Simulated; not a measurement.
# armchair BAs nanoribbon (N = 3, H edges): bands under strain

Aim: is the armchair BAs nanoribbon (N = 3, H edges) a metal or a semiconductor?

Method: DFT PBE, plane waves, PAW; relaxation of a wire's period, in the first sound run; inputs show where later runs differ.

## Step 1: Starting point

The cell holds 10 atoms: 3 B, 3 As and 4 H. Its edges and angles: a = 12.993 Å, b = 7.000 Å, c = 5.880 Å, α = 90.0°, β = 90.0°, γ = 90.0°. Vacuum lies along a and b. The structure's axis is c.

## Step 2: The relaxed wire

Band widths follow the bond lengths, so the wire is relaxed first. The atoms and the third cell vector are free; the box across stays fixed as vacuum. A Fermi-Dirac smearing is set since the result may be a metal. The pressure printed is a third of the stress's trace over the whole box, vacuum included; only the stress along the axis is relaxed.

Input file input.yaml:

```yaml
crystal:
  lattice:
    - [12.993, 0.0, 0.0]
    - [0.0, 7.0, 0.0]
    - [0.0, 0.0, 5.88]
  atoms:
    - { symbol: B, position: [0.369355661, 0.5, 0.0] }
    - { symbol: B, position: [0.630636319, 0.5, 0.0] }
    - { symbol: As, position: [0.369355661, 0.5, 0.333333333] }
    - { symbol: As, position: [0.630636319, 0.5, 0.333333333] }
    - { symbol: H, position: [0.269375818, 0.5, 0.460884354] }
    - { symbol: H, position: [0.730616162, 0.5, 0.460884354] }
    - { symbol: B, position: [0.49999599, 0.5, 0.5] }
    - { symbol: As, position: [0.49999599, 0.5, 0.833333333] }
    - { symbol: H, position: [0.292704448, 0.5, 0.902210884] }
    - { symbol: H, position: [0.707287532, 0.5, 0.902210884] }
kpoints:
  mp_grid: { grid: [1, 1, 14] }
scf:
  occupations: { method: fermi_dirac, width: 0.05 }
hamiltonian:
  xc: pbe
relax:
  cell: { fix: [a, b, alpha, beta, gamma] }
  max_steps: 45
  f_tol: 0.03
```

Command:

```bash
dft run input.yaml --threads 4 --pin off --max-ram 16384MiB --backend cpu --events-out ev --progress --plain --runs-dir out
```

Numbers of over 12 decimals in the logs are rounded to 6 here.

Log:

```text
Engine: dft, aarch64-unknown-linux-gnu
Pseudopotentials: kind: paw
Pseudopotential: B, paw, valence charge 3, recommended cutoff 420 eV (normal), B.paw
Pseudopotential: As, paw, valence charge 15, recommended cutoff 420 eV (normal), As.paw
Pseudopotential: H, paw, valence charge 1, recommended cutoff 420 eV (normal), H.paw
Functional definition: PBE
  parameter kappa = 0.804
  parameter beta = 0.066725
  exchange = pbe_x(kappa = kappa, mu = beta*pi^2/3)
  correlation = pbe_c(beta = beta)
Crystal: 10 atoms, lattice volume = 534.792 Å³
Basis set: ecut = 420 eV, 10503 PW (Γ), exchange–correlation on 180×96×80 points (8 copies of the dense FFT grid, shifted against one another)
Bands: 39, of which v1, the nominal top of the filled ones, is band 29 counted from 1 (28 counted from 0)
Symmetry: 4 space group operations
Space group: Pmm2 (ITA 25), of the structure as read, at distance tolerance 8.1e-5 Å
k-points: 8 of 14 (time reversal used)
Non-local potential: B, projectors of the file, l = 0: 2, l = 1: 2, l = 2: 1
Non-local potential: As, projectors of the file, l = 0: 2, l = 1: 2, l = 2: 3, l = 3: 1
Non-local potential: H, projectors of the file, l = 0: 2, l = 1: 1
PAW form: soft (Blöchl's): semilocal exchange-correlation on the pseudo side does not see the compensation charge
PAW one-centre angular grid: B, 110 points (default); XC on 64 Gauss nodes
PAW one-centre angular grid: As, 590 points (default); XC on 64 Gauss nodes
PAW one-centre angular grid: H, 110 points (default); XC on 64 Gauss nodes
Initial density: superposition of atomic densities (neutral atoms: chi_scale 0, normalization atom), corrected by the library's trained network
Initial wavefunctions: pseudopotential atomic-orbital guess
Functional: x = pbe(κ = 0.804, μ = 0.219515), c = pbe(β = 0.066725)
SCF iter   1: F=—  HF=-15096.497764 eV  |F-HF|=—  |Δ(HF+E_count)|=         —  Δρ=1.65e-3  dr2=3.35e-2  ethr=1.77e-3  ⟨swp⟩=8.0  Hψ=1503  notcnv=0  defer=3
preconditioner: auto → Resta (q_TF=auto, 1.884 Å⁻¹)  ε∞=1.8  [insulator: Δε(μ)=1.357 eV  Ē_g=9.629 eV  σ=0.050 eV  W_gap=1.00  n_scr=60 (ndim 8)  ℏωp=8.5 eV  f_vac=0.672  D(μ)=0.00/eV (n_scr^D=0)  ε∞_Penn≈1.8  vacuum switching on, ρ_ref=6.7e-3 e/Å³]
SCF iter   2: F=—  HF=-15096.506887 eV  |F-HF|=—  |Δ(HF+E_count)|=   9.12e-3  Δρ=7.71e-4  dr2=4.64e-3  ethr=5.78e-5  ⟨swp⟩=3.2  Hψ=549  notcnv=0  defer=21
SCF iter   3: F=—  HF=-15096.510825 eV  |F-HF|=—  |Δ(HF+E_count)|=   3.94e-3  Δρ=3.30e-4  dr2=1.02e-3  ethr=8.00e-6  ⟨swp⟩=2.0  Hψ=501  notcnv=0  defer=21
SCF iter   4: F=—  HF=-15096.511953 eV  |F-HF|=—  |Δ(HF+E_count)|=   1.13e-3  Δρ=1.05e-4  dr2=1.50e-4  ethr=1.76e-6  ⟨swp⟩=2.4  Hψ=440  notcnv=0  defer=21
SCF iter   5: F=—  HF=-15096.511976 eV  |F-HF|=—  |Δ(HF+E_count)|=   2.33e-5  Δρ=3.99e-5  dr2=1.67e-5  ethr=2.58e-7  ⟨swp⟩=2.0  Hψ=386  notcnv=0  defer=21
SCF iter   6: F=—  HF=-15096.511967 eV  |F-HF|=—  |Δ(HF+E_count)|=   8.70e-6  Δρ=1.30e-5  dr2=7.89e-7  ethr=2.88e-8  ⟨swp⟩=2.4  Hψ=437  notcnv=0  defer=21
SCF iter   7: F=-15096.511971 eV  HF=-15096.511971 eV  |F-HF|=1.21e-7  |Δ(HF+E_count)|=   3.45e-6  Δρ=3.45e-6  dr2=7.02e-8  ethr=1.72e-10  ⟨swp⟩=5.0  Hψ=1120  notcnv=0
SCF 1 converged in 7 iterations: F = -15096.511971 eV  dr2 = 7.02e-8
  greatest PAW one-centre occupation: 0.999 electrons in one spin orbital (limit 2), on the As atom at site 2 (counted from 0), in its partial waves of l = 2
relax step   1: F+E_penalty+E_count = -15096.51197069 eV  Δ(F+E_penalty+E_count) = +0.000e0 eV  max|allowed force component| = 1.037e0 eV/Å  Δτ_max = 0.0000 Å  P = -0.153 GPa  Ω = 534.792 Å³  fix = [a, b, alpha, beta, gamma]  reactions: a -0.306, b +0.274 GPa  (7 SCF iters, dr2 threshold 1.00e-7 eV, accepted)
Crystal: 10 atoms, lattice volume = 539.603 Å³
Basis set: ecut = 420 eV, 10563 PW (Γ), exchange–correlation on 180×96×80 points (8 copies of the dense FFT grid, shifted against one another)
Initial density: handed on by an earlier stage of this run
Initial wavefunctions: those handed on with the density
iter 1 solved again at ethr=1.61e-4 eV; its pass at ethr=3.10e-3 eV (dr2=9.36e-2 eV) is discarded
SCF iter   1: F=—  HF=-15096.695337 eV  |F-HF|=—  |Δ(HF+E_count)|=         —  Δρ=5.33e-3  dr2=9.62e-2  ethr=1.61e-4  ⟨swp⟩=3.0  Hψ=1658  notcnv=0
preconditioner: auto → Resta (q_TF=auto, 1.881 Å⁻¹)  ε∞=1.7  [insulator: Δε(μ)=1.340 eV  Ē_g=9.768 eV  σ=0.050 eV  W_gap=1.00  n_scr=60 (ndim 8)  ℏωp=8.5 eV  f_vac=0.671  D(μ)=0.00/eV (n_scr^D=0)  ε∞_Penn≈1.7  vacuum switching on, ρ_ref=6.9e-3 e/Å³]
SCF iter   2: F=—  HF=-15096.680350 eV  |F-HF|=—  |Δ(HF+E_count)|=   1.50e-2  Δρ=2.65e-3  dr2=2.08e-2  ethr=1.61e-4  ⟨swp⟩=3.1  Hψ=503  notcnv=0
SCF iter   3: F=—  HF=-15096.680440 eV  |F-HF|=—  |Δ(HF+E_count)|=   9.02e-5  Δρ=8.24e-4  dr2=8.61e-3  ethr=3.59e-5  ⟨swp⟩=2.6  Hψ=516  notcnv=0
SCF iter   4: F=—  HF=-15096.678628 eV  |F-HF|=—  |Δ(HF+E_count)|=   1.81e-3  Δρ=1.64e-4  dr2=1.41e-4  ethr=1.48e-5  ⟨swp⟩=2.0  Hψ=392  notcnv=0
SCF iter   5: F=—  HF=-15096.678640 eV  |F-HF|=—  |Δ(HF+E_count)|=   1.12e-5  Δρ=6.23e-5  dr2=2.59e-5  ethr=2.44e-7  ⟨swp⟩=2.0  Hψ=404  notcnv=0
SCF iter   6: F=-15096.678643 eV  HF=-15096.678643 eV  |F-HF|=2.17e-7  |Δ(HF+E_count)|=   3.10e-6  Δρ=1.28e-5  dr2=8.59e-7  ethr=1.72e-9  ⟨swp⟩=4.0  Hψ=1241  notcnv=0
SCF 2 converged in 6 iterations: F = -15096.678643 eV  dr2 = 8.59e-7
relax step   2: F+E_penalty+E_count = -15096.67864294 eV  Δ(F+E_penalty+E_count) = -1.667e-1 eV  max|allowed force component| = 5.473e-1 eV/Å  Δτ_max = 0.1153 Å  P = +0.019 GPa  Ω = 539.603 Å³  energy of the carried Pulay correction = -9.277e-4 eV  fix = [a, b, alpha, beta, gamma]  reactions: a +0.136, b +0.261 GPa  (6 SCF iters, dr2 threshold 1.00e-6 eV, accepted)
Crystal: 10 atoms, lattice volume = 538.059 Å³
Basis set: ecut = 420 eV, 10559 PW (Γ), exchange–correlation on 180×96×80 points (8 copies of the dense FFT grid, shifted against one another)
iter 1 solved again at ethr=1.49e-5 eV; its pass at ethr=3.10e-3 eV (dr2=8.66e-3 eV) is discarded
SCF iter   1: F=—  HF=-15096.705592 eV  |F-HF|=—  |Δ(HF+E_count)|=         —  Δρ=1.23e-3  dr2=9.10e-3  ethr=1.49e-5  ⟨swp⟩=2.4  Hψ=1471  notcnv=0
preconditioner: auto → Resta (q_TF=auto, 1.882 Å⁻¹)  ε∞=1.8  [insulator: Δε(μ)=1.361 eV  Ē_g=9.777 eV  σ=0.050 eV  W_gap=1.00  n_scr=60 (ndim 8)  ℏωp=8.5 eV  f_vac=0.668  D(μ)=0.00/eV (n_scr^D=0)  ε∞_Penn≈1.8  vacuum switching on, ρ_ref=6.9e-3 e/Å³]
SCF iter   2: F=—  HF=-15096.703652 eV  |F-HF|=—  |Δ(HF+E_count)|=   1.94e-3  Δρ=5.86e-4  dr2=1.14e-3  ethr=1.49e-5  ⟨swp⟩=2.0  Hψ=399  notcnv=0
SCF iter   3: F=—  HF=-15096.703577 eV  |F-HF|=—  |Δ(HF+E_count)|=   7.55e-5  Δρ=2.66e-4  dr2=2.13e-4  ethr=1.97e-6  ⟨swp⟩=2.0  Hψ=370  notcnv=0
SCF iter   4: F=—  HF=-15096.703581 eV  |F-HF|=—  |Δ(HF+E_count)|=   4.27e-6  Δρ=6.01e-5  dr2=3.37e-5  ethr=3.68e-7  ⟨swp⟩=2.0  Hψ=401  notcnv=0
SCF iter   5: F=—  HF=-15096.703577 eV  |F-HF|=—  |Δ(HF+E_count)|=   3.92e-6  Δρ=1.74e-5  dr2=1.67e-6  ethr=5.82e-8  ⟨swp⟩=2.0  Hψ=388  notcnv=0
SCF iter   6: F=-15096.703577 eV  HF=-15096.703577 eV  |F-HF|=8.36e-8  |Δ(HF+E_count)|=   2.44e-7  Δρ=5.18e-6  dr2=2.06e-7  ethr=1.72e-9  ⟨swp⟩=5.0  Hψ=941  notcnv=0
SCF 3 converged in 6 iterations: F = -15096.703577 eV  dr2 = 2.06e-7
relax step   3: F+E_penalty+E_count = -15096.70357716 eV  Δ(F+E_penalty+E_count) = -2.493e-2 eV  max|allowed force component| = 1.557e-1 eV/Å  Δτ_max = 0.0268 Å  P = +0.038 GPa  Ω = 538.059 Å³  energy of the carried Pulay correction = -6.310e-4 eV  fix = [a, b, alpha, beta, gamma]  reactions: a -0.036, b +0.261 GPa  (6 SCF iters, dr2 threshold 1.00e-6 eV, accepted)
[...]
relax step   4: F+E_penalty+E_count = -15096.70531423 eV  Δ(F+E_penalty+E_count) = -1.737e-3 eV  max|allowed force component| = 8.564e-3 eV/Å  Δτ_max = 0.0070 Å  P = +0.089 GPa  Ω = 537.891 Å³  energy of the carried Pulay correction = -5.986e-4 eV  fix = [a, b, alpha, beta, gamma]  reactions: a +0.002, b +0.260 GPa  (5 SCF iters, dr2 threshold 1.00e-6 eV, accepted)
Initial wavefunctions: pseudopotential atomic-orbital guess (no wavefunctions were taken with the density)
iter 1 solved again at ethr=1.94e-7 eV; its pass at ethr=3.10e-3 eV (dr2=1.13e-4 eV) is discarded
SCF iter   1: F=—  HF=-15096.705451 eV  |F-HF|=—  |Δ(HF+E_count)|=         —  Δρ=2.42e-5  dr2=2.85e-7  ethr=1.94e-7  ⟨swp⟩=3.2  Hψ=2287  notcnv=0
preconditioner: auto → Resta (q_TF=auto, 1.882 Å⁻¹)  ε∞=1.8  [insulator: Δε(μ)=1.371 eV  Ē_g=9.782 eV  σ=0.050 eV  W_gap=1.00  n_scr=60 (ndim 8)  ℏωp=8.5 eV  f_vac=0.669  D(μ)=0.00/eV (n_scr^D=0)  ε∞_Penn≈1.8  vacuum switching on, ρ_ref=6.9e-3 e/Å³]
SCF iter   2: F=—  HF=-15096.705775 eV  |F-HF|=—  |Δ(HF+E_count)|=   3.24e-4  Δρ=1.22e-5  dr2=7.14e-8  ethr=4.91e-10  ⟨swp⟩=3.0  Hψ=565  notcnv=0
SCF iter   3: F=—  HF=-15096.705905 eV  |F-HF|=—  |Δ(HF+E_count)|=   1.30e-4  Δρ=5.02e-6  dr2=1.91e-8  ethr=1.23e-10  ⟨swp⟩=2.0  Hψ=424  notcnv=0
SCF iter   4: F=—  HF=-15096.705943 eV  |F-HF|=—  |Δ(HF+E_count)|=   3.85e-5  Δρ=3.69e-7  dr2=1.07e-9  ethr=3.30e-11  ⟨swp⟩=2.6  Hψ=431  notcnv=0
SCF iter   5: F=-15096.705943 eV  HF=-15096.705943 eV  |F-HF|=2.27e-7  |Δ(HF+E_count)|=   1.19e-7  Δρ=1.81e-7  dr2=8.06e-11  ethr=1.00e-12  ⟨swp⟩=4.0  Hψ=1235  notcnv=0
SCF 5 converged in 5 iterations: F = -15096.705943 eV  dr2 = 8.06e-11
  greatest PAW one-centre occupation: 0.999 electrons in one spin orbital (limit 2), on the As atom at site 3 (counted from 0), in its partial waves of l = 2
relax step   5: F+E_penalty+E_count = -15096.70594318 eV  Δ(F+E_penalty+E_count) = -6.290e-4 eV  max|allowed force component| = 8.696e-3 eV/Å  Δτ_max = 0.0000 Å  P = +0.090 GPa  Ω = 537.891 Å³  fix = [a, b, alpha, beta, gamma]  reactions: a +0.001, b +0.261 GPa  stress off target by 7.25e-3 GPa on what of the cell is left free  SCF on the basis re-selected at this cell (its energy is not comparable with the rows above)  (5 SCF iters)
basis re-selected at this cell: Δ(F+E_penalty+E_count) = -6.290e-4 eV, ΔP = +0.001 GPa vs the last step (what re-selecting the basis moved, of the pressure what is left beyond the Pulay correction that the steps carried, after the strain that the cell walked since its last selection, with what the two solves' SCF thresholds leave and, on support functions, any second-order correction that the steps lacked; it is no m [...]
SCF converged after 5 iterations
Free energy (F): -15096.705943 eV
Harris-Foulkes:  -15096.705943 eV  (|F-HF|=2.27e-7)
Internal energy: -15096.705943 eV  (E = F + TS)
E sigma→0 (E₀):  -15096.705943 eV
Entropy (-TS):   -0.000000 eV (-0.000 meV/atom)
Fermi energy:    -1.685861 eV
--- Per-component energies (eV) ---
  E_band       = -1350.618691
  E_kinetic    = 500.690863
  E_local      = -16154.551587  (includes V_loc(G=0)·N_el)
  E_nonlocal   = -1965.934052
  E_hartree    = 7990.150689
  E_xc         = -363.530242
  E_vxc        = -389.834792  (∫ρ·V_xc dr)
  E_paw        = -5747.770000  (= ΣΔE_a)
  E_vpaw       = 678.714675  (= ΣTr[D̂ρ^β])
  E_aug_tail   = -0.004955  (compensation charges beyond the density's cutoff)
  E_ewald      = 644.243343
  E_smearing   = -0.000000  (= −TS)
  E_closure    = -0.000000  (closes the sum)
  Σ components = -15096.705943   (vs F -15096.705943, Δ=0.00e0)
--- Forces (eV/Å), atoms counted from 1 ---
  atom   1  B      0.00700956     0.00000000    -0.00580626
  atom   2  B     -0.00700956     0.00000000    -0.00580626
  atom   3  As    -0.00502515    -0.00000000     0.00869685
  atom   4  As     0.00502515    -0.00000000     0.00869685
  atom   5  H      0.00535247     0.00000000    -0.00444648
  atom   6  H     -0.00535247     0.00000000    -0.00444648
  atom   7  B      0.00000000     0.00000000    -0.00087808
  atom   8  As    -0.00000000    -0.00000000     0.00316442
  atom   9  H     -0.00635930    -0.00000000     0.00041683
  atom  10  H      0.00635930    -0.00000000     0.00041683
  max |Σ_I F_I| component: 8.23e-6 eV/Å
--- Stress (GPa, compression-positive) ---
        0.001142       0.000000      -0.000000
        0.000000       0.260664      -0.000000
       -0.000000      -0.000000       0.007246
  P = ⅓ Tr σ = 0.0897 GPa (0.897 kbar)
--- Relaxed structure (4 steps of the walk, 4 accepted, 1 SCFs on fresh bases) ---
  F+E_penalty+E_count = -15096.70594318 eV   max|allowed force component| = 8.696e-3 eV/Å   (the final SCF, on the basis selected at the relaxed cell)
  cell:  # Å, volume = 537.8911 Å³
    - [12.993, 0, 0]
    - [0, 7.0, 0]
    - [0, 0, 5.914076]
  atoms:
    - { symbol: B, position: [0.369814, 0.5, 0.00195443] }
    - { symbol: B, position: [0.630178, 0.5, 0.00195443] }
    - { symbol: As, position: [0.375767, 0.5, 0.325962] }
    - { symbol: As, position: [0.624225, 0.5, 0.325962] }
    - { symbol: H, position: [0.275961, 0.5, 0.454243] }
    - { symbol: H, position: [0.724031, 0.5, 0.454243] }
    - { symbol: B, position: [0.499996, 0.5, 0.506657] }
    - { symbol: As, position: [0.499996, 0.5, 0.840919] }
    - { symbol: H, position: [0.288749, 0.5, 0.907147] }
    - { symbol: H, position: [0.711243, 0.5, 0.907147] }
```

Elapsed: 17 s, on 4 threads of Arm Neoverse V1, shared host; peak memory 0.84 GiB.

Relaxation path:

```csv
step,energy less that of the first step (eV),largest force component (eV/Å),pressure (GPa),volume (Å³)
1,0.0000,1.0366,-0.15,534.79
2,-0.1667,0.5473,0.02,539.60
3,-0.1916,0.1557,0.04,538.06
4,-0.1933,0.0086,0.09,537.89
5*,-0.1940,0.0087,0.09,537.89
```

Relaxation steps marked * repeat the geometry before them on a plane-wave basis chosen anew for their cell, so energy and pressure can jump there.

Forces are held to the 4 operations that the run works with; a distortion that breaks them can't arise in this run.

```csv
cell as run,before,after,change
c (Å),5.880,5.914,+0.6 %
```

The atoms that moved most (Å, along periodic axes as changes of fractional coordinates times the final cell, across vacuum about the mean position):

```csv
atom,dx,dy,dz,length
H6,-0.086,0.000,-0.039,0.094
H5,0.086,0.000,-0.039,0.094
As4,-0.083,0.000,-0.044,0.094
As3,0.083,0.000,-0.044,0.094
H10,0.051,0.000,0.029,0.059
H9,-0.051,0.000,0.029,0.059
As8,0.000,0.000,0.045,0.045
B7,0.000,0.000,0.039,0.039
```

The relaxed structure:

```cif
data_structure
_symmetry_space_group_name_H-M 'P 1'
_symmetry_Int_Tables_number 1
_cell_length_a 12.9930
_cell_length_b 7.0000
_cell_length_c 5.9141
_cell_angle_alpha 90.000
_cell_angle_beta 90.000
_cell_angle_gamma 90.000
_cell_volume 537.89
loop_
_atom_site_label
_atom_site_type_symbol
_atom_site_fract_x
_atom_site_fract_y
_atom_site_fract_z
_atom_site_occupancy
B1 B 0.36981 0.50000 0.00195 1
B2 B 0.63018 0.50000 0.00195 1
As3 As 0.37577 0.50000 0.32596 1
As4 As 0.62423 0.50000 0.32596 1
H5 H 0.27596 0.50000 0.45424 1
H6 H 0.72403 0.50000 0.45424 1
B7 B 0.50000 0.50000 0.50666 1
As8 As 0.50000 0.50000 0.84092 1
H9 H 0.28875 0.50000 0.90715 1
H10 H 0.71124 0.50000 0.90715 1
```

This step gave:

```yaml
cell_length_along_the_wire: 5.914 Å
```

The cell's length comes to 5.914 Å with spin left out.

## Step 3: The wire at its relaxed period

This step: DFT PBE, plane waves, PAW; bands of a perfect wire.

At the relaxed period the bands are computed along the axis; those that cross an energy going forward count the channels that a perfect wire would open there.

Input file input.yaml:

```yaml
crystal:
  lattice:
    - [12.993, 0.0, 0.0]
    - [0.0, 7.0, 0.0]
    - [0.0, 0.0, 5.9140757977]
  atoms:
    - { symbol: B, position: [0.369814341, 0.5, 0.001954428] }
    - { symbol: B, position: [0.630177639, 0.5, 0.001954428] }
    - { symbol: As, position: [0.375766649, 0.5, 0.325962374] }
    - { symbol: As, position: [0.624225331, 0.5, 0.325962374] }
    - { symbol: H, position: [0.275960502, 0.5, 0.454242887] }
    - { symbol: H, position: [0.724031478, 0.5, 0.454242887] }
    - { symbol: B, position: [0.49999599, 0.5, 0.506657109] }
    - { symbol: As, position: [0.49999599, 0.5, 0.840919262] }
    - { symbol: H, position: [0.288748765, 0.5, 0.907147363] }
    - { symbol: H, position: [0.711243215, 0.5, 0.907147363] }
kpoints:
  mp_grid: { grid: [1, 1, 14] }
  band_path: { path: ["Γ", Z], npoints: 90 }
scf:
  occupations: { method: fermi_dirac, width: 0.05 }
hamiltonian:
  xc: pbe
output:
  dos: { e_range: [-5, 4] }
  write_potential: true
  write_density: true
  volumetric_format: npy
```

Log:

```text
[...]
Crystal: 10 atoms, lattice volume = 537.891 Å³
Basis set: ecut = 420 eV, 10559 PW (Γ)
Bands: 39, of which v1, the nominal top of the filled ones, is band 29 counted from 1 (28 counted from 0)
Symmetry: 4 space group operations
[...]
k-points: 8 of 14 (time reversal used)
[...]
SCF iter   1: F=—  HF=-15096.688539 eV  |F-HF|=—  |Δ(HF+E_count)|=         —  Δρ=1.42e-3  dr2=2.53e-2  ethr=1.77e-3  ⟨swp⟩=7.5  Hψ=1479  notcnv=0  defer=5
[...]
SCF iter   7: F=-15096.705963 eV  HF=-15096.705963 eV  |F-HF|=1.36e-7  |Δ(HF+E_count)|=   4.20e-6  Δρ=3.51e-6  dr2=7.88e-8  ethr=1.72e-10  ⟨swp⟩=12.1  Hψ=1430  notcnv=0
SCF 1 converged in 7 iterations: F = -15096.705963 eV  dr2 = 7.88e-8
[...]
NSCF: frozen V_eff on 91 k-points
WARN: The output density's exchange-correlation potential varies sharply where the density is thin. Do not read a vacuum level from v_tot or v_xc, or from such a field of the output density. On a cell that repeats whose density bears no net charge and no dipole along the vacuum's axis use v_es (v_loc + v_h of the components); under efield.dipole_correction with no amplitude use v_es + v_field, which holds any externa [...]
SCF converged after 7 iterations
Free energy (F): -15096.705963 eV
[...]
Internal energy: -15096.705963 eV  (E = F + TS)
E sigma→0 (E₀):  -15096.705963 eV
Entropy (-TS):   -0.000000 eV (-0.000 meV/atom)
Fermi energy:    -1.685778 eV
[...]
--- Band table (eV; the first three rows and the last of 8) ---
  k-point 0: bands = [... 25 lower, -4.8822, -4.7154, -3.3040, -2.3719, -1.0012, 0.3573, 0.9066, 1.5023, ... 6 higher]
  k-point 1: bands = [... 25 lower, -4.9043, -4.7364, -3.2982, -2.4913, -0.8712, 0.3279, 0.8956, 1.5173, ... 6 higher]
  k-point 2: bands = [... 25 lower, -4.9671, -4.8086, -3.2814, -2.7636, -0.5679, 0.2476, 0.8576, 1.5599, ... 6 higher]
  k-point 7: bands = [... 25 lower, -5.3811, -4.4683, -4.1405, -3.1751, -0.1780, 0.8465, 1.0363, 1.1517, ... 6 higher]
```

Wall time 27 s (4 threads); peak memory 1.4 GiB; 1.7 min of CPU time.

The column dr2 measures how far the density is from self-consistency, as an energy; F and HF (Harris–Foulkes) agree once it is small.

Numbers from this step:

- band gap: 1.371 eV

The electronic bands at the labelled points (eV, zero at the Fermi level):

```csv
point,band 26,band 27,band 28,band 29,band 30,band 31,band 32,band 33
Γ,-3.20,-3.03,-1.62,-0.69,0.68,2.04,2.59,3.19
halfway,-3.37,-3.31,-1.56,-1.56,1.69,1.76,2.47,3.35
Z,-3.70,-2.78,-2.45,-1.49,1.51,2.53,2.72,2.84
```

The gap is 1.37 eV, with spin left out.

The path shows a direct gap of 1.37 eV (valence top at Γ, conduction bottom at Γ).

(Continued in part 2 of 2.)

[Logs are printed without paths, hosts, clocks, repeated set-up lines and the standing remarks that a program may print on its own settings, such as how far it seeks lower states.]

[Hosts, paths, dates, database ids (printed as entryN), source tags and the programs' standing remarks are cut or masked in the printed files.]
